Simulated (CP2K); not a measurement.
# Inner-shell spectrum of 3-cyanopyridine, part 2 of 3

Wanted: line positions and strengths at the C K edge of 3-cyanopyridine.

CP2K 2026.2; core excitations of 3-cyanopyridine by linear-response TDDFT with core-valence separation.

So far. Step 2 (Geometry): The optimisation converged. Bond lengths (Å): N1–C2 1.167, C2–C3 1.429, C3–C4 1.405, C3–C8 1.411, C4–C5 1.391, C5–C6 1.398, C6–N7 1.346, N7–C8 1.338, C–H 1.089 to 1.092.

## 4. GW2X correction, C K edge

Level of this step: core excitations by linear-response TDDFT with core-valence separation, all-electron GAPW, PBEh(45%), GW2X correction of the core level (CP2K).

Changed: GW2X switched on. The orbitals of the earlier run with this functional and basis are copied in, so most of the SCF is skipped.

Input file run.inp:

```
&GLOBAL
  PROJECT mol
  RUN_TYPE ENERGY
  PRINT_LEVEL LOW
  PREFERRED_DIAG_LIBRARY SCALAPACK
&END GLOBAL
&FORCE_EVAL
  &DFT
    BASIS_SET_FILE_NAME EMSL_BASIS_SETS
    POTENTIAL_FILE_NAME POTENTIAL
    AUTO_BASIS RI_XAS MEDIUM
    CHARGE 0
    &MGRID
      CUTOFF 300
      REL_CUTOFF 50
      NGRIDS 5
    &END MGRID
    &QS
      METHOD GAPW
    &END QS
    &POISSON
      PERIODIC NONE
      PSOLVER WAVELET
    &END POISSON
    &SCF
      SCF_GUESS RESTART
      EPS_SCF 1.0E-07
      MAX_SCF 60
    &END SCF
    &XC
      &XC_FUNCTIONAL
        &HYB_GGA_XC_PBEH
          _BETA 0.45
        &END HYB_GGA_XC_PBEH
      &END XC_FUNCTIONAL
      &HF
        FRACTION 0.45
        &MEMORY
          MAX_MEMORY 6000
        &END MEMORY
      &END HF
    &END XC
    &XAS_TDP
      &DONOR_STATES
        DEFINE_EXCITED BY_INDEX
        ATOM_LIST 2 3 4 5 6 8
        STATE_TYPES 1s 1s 1s 1s 1s 1s
        N_SEARCH 8
        LOCALIZE
      &END DONOR_STATES
      TAMM_DANCOFF T
      N_EXCITED 30
      GRID C 150 200
      &KERNEL
        RI_REGION 3
        &XC_FUNCTIONAL
          &HYB_GGA_XC_PBEH
            _BETA 0.45
          &END HYB_GGA_XC_PBEH
        &END XC_FUNCTIONAL
        &EXACT_EXCHANGE
          FRACTION 0.45
        &END EXACT_EXCHANGE
      &END KERNEL
      &GW2X
      &END GW2X
    &END XAS_TDP
    &LOCALIZE
    &END LOCALIZE
  &END DFT
  &SUBSYS
    &CELL
      ABC 15 15 15
      PERIODIC NONE
    &END CELL
    &TOPOLOGY
      &CENTER_COORDINATES
      &END CENTER_COORDINATES
    &END TOPOLOGY
    &COORD
      N     3.506115    0.439099   -0.080547
      C     2.353562    0.257720   -0.050741
      C     0.943872    0.026522   -0.018018
      C     0.031349    1.094964    0.009731
      C    -1.328434    0.801108    0.037789
      C    -1.729194   -0.538571    0.033843
      N    -0.869951   -1.574584    0.006338
      C     0.437183   -1.289955   -0.017783
      H     0.390711    2.122905    0.006500
      H    -2.071390    1.597138    0.060711
      H    -2.789626   -0.799221    0.053422
      H     1.125804   -2.137125   -0.041245
    &END COORD
    &KIND N
      BASIS_SET aug-cc-pVDZ
      POTENTIAL ALL
    &END KIND
    &KIND C
      BASIS_SET aug-cc-pVDZ
      POTENTIAL ALL
    &END KIND
    &KIND H
      BASIS_SET aug-cc-pVDZ
      POTENTIAL ALL
    &END KIND
  &END SUBSYS
&END FORCE_EVAL
```

Started as:

```sh
> OMP_NUM_THREADS=2 cp2k.psmp -i run.inp -o run.out
```

Numbers of over 12 decimals in the logs are rounded to 6 here.

What it wrote:

```text
 [... SCF ...]
 Total energy:                                              -340.183833
 [...]
  # Start of calculations for donor state of type 1s for atom   5 of kind C
    The following localized MO(s) have been associated with the donor state(s)
    based on the overlap with the components of a minimal STO basis:
                                             Spin   MO index     overlap(sum)
                                                1          8          0.97929
    The next best overlap for spin 1 is 0.00000 for MO with index    1
    Mulliken population analysis retricted to the associated MO(s) yields:
                                                  Spin  MO index     charge
                                                     1         8      0.978
    - GW2X correction for donor MO with spin  1 and MO index    8:
                             iteration                convergence (eV)
                                     1                       11.133336
                                     2                        2.134975
                                     3                        0.030132
                                     4                        0.000005
      Final GW2X shift for this donor MO (eV):   5.807776
    Calculations done:
    First singlet XAS excitation energy (eV):                287.231345
    Ionization potentials for XPS (GW2X):                    292.938205
  # Start of calculations for donor state of type 1s for atom   8 of kind C
    The following localized MO(s) have been associated with the donor state(s)
    based on the overlap with the components of a minimal STO basis:
                                             Spin   MO index     overlap(sum)
                                                1          3          0.98029
    The next best overlap for spin 1 is 0.00000 for MO with index    1
    Mulliken population analysis retricted to the associated MO(s) yields:
                                                  Spin  MO index     charge
                                                     1         3      0.979
    - GW2X correction for donor MO with spin  1 and MO index    3:
                             iteration                convergence (eV)
[...]
Final GW2X shift for this donor MO (eV):   5.748759
    Calculations done:
    First singlet XAS excitation energy (eV):                287.342278
    Ionization potentials for XPS (GW2X):                    293.782072
  # Computing the RI 3-center Exchange integrals for batch    2(/   3) of 2 atoms of kind: C
  # Start of calculations for donor state of type 1s for atom   4 of kind C
    The following localized MO(s) have been associated with the donor state(s)
    based on the overlap with the components of a minimal STO basis:
                                             Spin   MO index     overlap(sum)
[...]
The following localized MO(s) have been associated with the donor state(s)
    based on the overlap with the components of a minimal STO basis:
                                             Spin   MO index     overlap(sum)
[...]
The next best overlap for spin 1 is 0.00000 for MO with index    1
    Mulliken population analysis retricted to the associated MO(s) yields:
                                                  Spin  MO index     charge
[...]
- GW2X correction for donor MO with spin  1 and MO index    5:
                             iteration                convergence (eV)
[...]
Final GW2X shift for this donor MO (eV):   5.751111
    Calculations done:
    First singlet XAS excitation energy (eV):                287.180155
    Ionization potentials for XPS (GW2X):                    293.650691
  # Computing the RI 3-center Exchange integrals for batch    3(/   3) of 2 atoms of kind: C
  # Start of calculations for donor state of type 1s for atom   2 of kind C
    The following localized MO(s) have been associated with the donor state(s)
    based on the overlap with the components of a minimal STO basis:
                                             Spin   MO index     overlap(sum)
[...]
The next best overlap for spin 1 is 0.00000 for MO with index    1
    Mulliken population analysis retricted to the associated MO(s) yields:
                                                  Spin  MO index     charge
[...]
- GW2X correction for donor MO with spin  1 and MO index    7:
                             iteration                convergence (eV)
[...]
Final GW2X shift for this donor MO (eV):   6.468764
    Calculations done:
    First singlet XAS excitation energy (eV):                288.483431
    Ionization potentials for XPS (GW2X):                    294.008304
  # Start of calculations for donor state of type 1s for atom   3 of kind C
    The following localized MO(s) have been associated with the donor state(s)
    based on the overlap with the components of a minimal STO basis:
                                             Spin   MO index     overlap(sum)
                                                1          4          0.98152
    The next best overlap for spin 1 is 0.00000 for MO with index    1
    Mulliken population analysis retricted to the associated MO(s) yields:
                                                  Spin  MO index     charge
                                                     1         4      0.980
    - GW2X correction for donor MO with spin  1 and MO index    4:
                             iteration                convergence (eV)
[...]
3                        0.031341
                                     4                        0.000006
      Final GW2X shift for this donor MO (eV):   5.449812
    Calculations done:
    First singlet XAS excitation energy (eV):                287.377474
    Ionization potentials for XPS (GW2X):                    293.361938
  !===========================================================================!
  !     End of TDDFPT driven X-rays absorption spectroscopy calculations      !
  !===========================================================================!
 ENERGY| Total FORCE_EVAL ( QS ) energy [hartree]           -338.445587
```

Wall time 53 s (2 threads of Arm Neoverse V2, shared host); peak memory 3.2 GiB.

The closing ENERGY line (-338.446 Ha) differs from the SCF total energy (-340.184 Ha); it is printed after the GW2X step and isn't used here.

Against PBEh(45%) in aug-cc-pVDZ, the leading lines move by +6.47 eV (C2, to 288.48), +5.45 eV (C3, to 287.38), +5.84 eV (C4, to 286.88), +5.81 eV (C5, to 287.23), +5.75 eV (C6, to 287.18) and +5.75 eV (C8, to 287.34).

| atom | GW2X shift (eV) | core ionisation energy (eV) | leading line (eV) | term value (eV) |
| --- | --- | --- | --- | --- |
| C2 | 6.47 | 294.01 | 288.48 | 5.53 |
| C3 | 5.45 | 293.36 | 287.38 | 5.98 |
| C4 | 5.84 | 293.47 | 286.88 | 6.59 |
| C5 | 5.81 | 292.94 | 287.23 | 5.71 |
| C6 | 5.75 | 293.65 | 287.18 | 6.47 |
| C8 | 5.75 | 293.78 | 287.34 | 6.44 |

## 5. Another basis, C K edge

Changed: basis from aug-cc-pVDZ to pc-2.

Input file run.inp:

```
&GLOBAL
  PROJECT mol
  RUN_TYPE ENERGY
  PRINT_LEVEL LOW
  PREFERRED_DIAG_LIBRARY SCALAPACK
&END GLOBAL
&FORCE_EVAL
  &DFT
    BASIS_SET_FILE_NAME EMSL_BASIS_SETS
    POTENTIAL_FILE_NAME POTENTIAL
    AUTO_BASIS RI_XAS MEDIUM
    CHARGE 0
    &MGRID
      CUTOFF 300
      REL_CUTOFF 50
      NGRIDS 5
    &END MGRID
    &QS
      METHOD GAPW
    &END QS
    &POISSON
      PERIODIC NONE
      PSOLVER WAVELET
    &END POISSON
    &SCF
      SCF_GUESS ATOMIC
      EPS_SCF 1.0E-07
      MAX_SCF 60
    &END SCF
    &XC
      &XC_FUNCTIONAL
        &HYB_GGA_XC_PBEH
          _BETA 0.45
        &END HYB_GGA_XC_PBEH
      &END XC_FUNCTIONAL
      &HF
        FRACTION 0.45
        &MEMORY
          MAX_MEMORY 6000
        &END MEMORY
      &END HF
    &END XC
    &XAS_TDP
      &DONOR_STATES
        DEFINE_EXCITED BY_INDEX
        ATOM_LIST 2 3 4 5 6 8
        STATE_TYPES 1s 1s 1s 1s 1s 1s
        N_SEARCH 8
        LOCALIZE
      &END DONOR_STATES
      TAMM_DANCOFF T
      N_EXCITED 30
      GRID C 150 200
      &KERNEL
        RI_REGION 3
        &XC_FUNCTIONAL
          &HYB_GGA_XC_PBEH
            _BETA 0.45
          &END HYB_GGA_XC_PBEH
        &END XC_FUNCTIONAL
        &EXACT_EXCHANGE
          FRACTION 0.45
        &END EXACT_EXCHANGE
      &END KERNEL
    &END XAS_TDP
    &LOCALIZE
    &END LOCALIZE
  &END DFT
  &SUBSYS
    &CELL
      ABC 15 15 15
      PERIODIC NONE
    &END CELL
    &TOPOLOGY
      &CENTER_COORDINATES
      &END CENTER_COORDINATES
    &END TOPOLOGY
    &COORD
      N     3.506115    0.439099   -0.080547
      C     2.353562    0.257720   -0.050741
      C     0.943872    0.026522   -0.018018
      C     0.031349    1.094964    0.009731
      C    -1.328434    0.801108    0.037789
      C    -1.729194   -0.538571    0.033843
      N    -0.869951   -1.574584    0.006338
      C     0.437183   -1.289955   -0.017783
      H     0.390711    2.122905    0.006500
      H    -2.071390    1.597138    0.060711
      H    -2.789626   -0.799221    0.053422
      H     1.125804   -2.137125   -0.041245
    &END COORD
    &KIND N
      BASIS_SET pc-2
      POTENTIAL ALL
    &END KIND
    &KIND C
      BASIS_SET pc-2
      POTENTIAL ALL
    &END KIND
    &KIND H
      BASIS_SET pc-2
      POTENTIAL ALL
    &END KIND
  &END SUBSYS
&END FORCE_EVAL
```

What it wrote:

```text
 [... SCF ...]
 Total energy:                                              -340.258637
 [...]
  # Start of calculations for donor state of type 1s for atom   5 of kind C
    The following localized MO(s) have been associated with the donor state(s)
    based on the overlap with the components of a minimal STO basis:
                                             Spin   MO index     overlap(sum)
                                                1          8          0.99883
[...]
Mulliken population analysis retricted to the associated MO(s) yields:
                                                  Spin  MO index     charge
                                                     1         4      1.000
    Calculations done:
    First singlet XAS excitation energy (eV):                281.623745
  !===========================================================================!
  !     End of TDDFPT driven X-rays absorption spectroscopy calculations      !
  !===========================================================================!
 ENERGY| Total FORCE_EVAL ( QS ) energy [hartree]           -340.258637
```

Wall time 2.7 min (2 threads); peak memory 4.8 GiB.

Against PBEh(45%) in aug-cc-pVDZ, the leading lines move by -0.36 eV (C2, to 281.65), -0.31 eV (C3, to 281.62), -0.27 eV (C4, to 280.77), -0.29 eV (C5, to 281.13), -0.29 eV (C6, to 281.14) and -0.28 eV (C8, to 281.31).

| atom | energy (eV) | states | strength, one atom |
| --- | --- | --- | --- |
| C2 (bonded to C and N) | 281.65 | 1 | 0.0354 |
|  | 282.11 | 1 | 0.0584 |
|  | 285.13 | 1 | 0.0295 |
|  | 285.56 | 1 | 0.0016 |
| C3 (bonded to 3 C) | 281.62 | 1 | 0.0426 |
|  | 285.99 | 1 | 0.0133 |
|  | 286.54 | 1 | 0.0143 |
|  | 287.26 | 1 | 0.0043 |
| C4 (bonded to 2 C and H) | 280.77 | 1 | 0.0585 |
|  | 285.15 | 1 | 0.0178 |
|  | 286.03 | 1 | 0.0049 |
|  | 287.00 | 1 | 0.0057 |
| C5 (bonded to 2 C and H) | 281.13 | 1 | 0.0531 |
|  | 284.59 | 1 | 0.0174 |
|  | 286.17 | 1 | 0.0016 |
|  | 286.30 | 1 | 0.0101 |
| C6 (bonded to C, N and H) | 281.14 | 1 | 0.0586 |
|  | 285.64 | 1 | 0.0183 |
|  | 287.03 | 1 | 0.0086 |
|  | 287.05 | 1 | 0.0036 |
| C8 (bonded to C, N and H) | 281.31 | 1 | 0.0615 |
|  | 285.99 | 1 | 0.0187 |
|  | 286.45 | 1 | 0.0054 |
|  | 287.22 | 1 | 0.0051 |

(Part 2 of 3 ends here.)

[Banner, clock and machine lines of the logs are left out without a mark of their own.]

[Logs are printed without paths, hosts, clocks, repeated set-up lines and the standing remarks that a program may print on its own settings, such as how far it seeks lower states.]

[Hosts, paths, dates, database ids (printed as entryN), source tags and the programs' standing remarks are cut or masked in the printed files.]
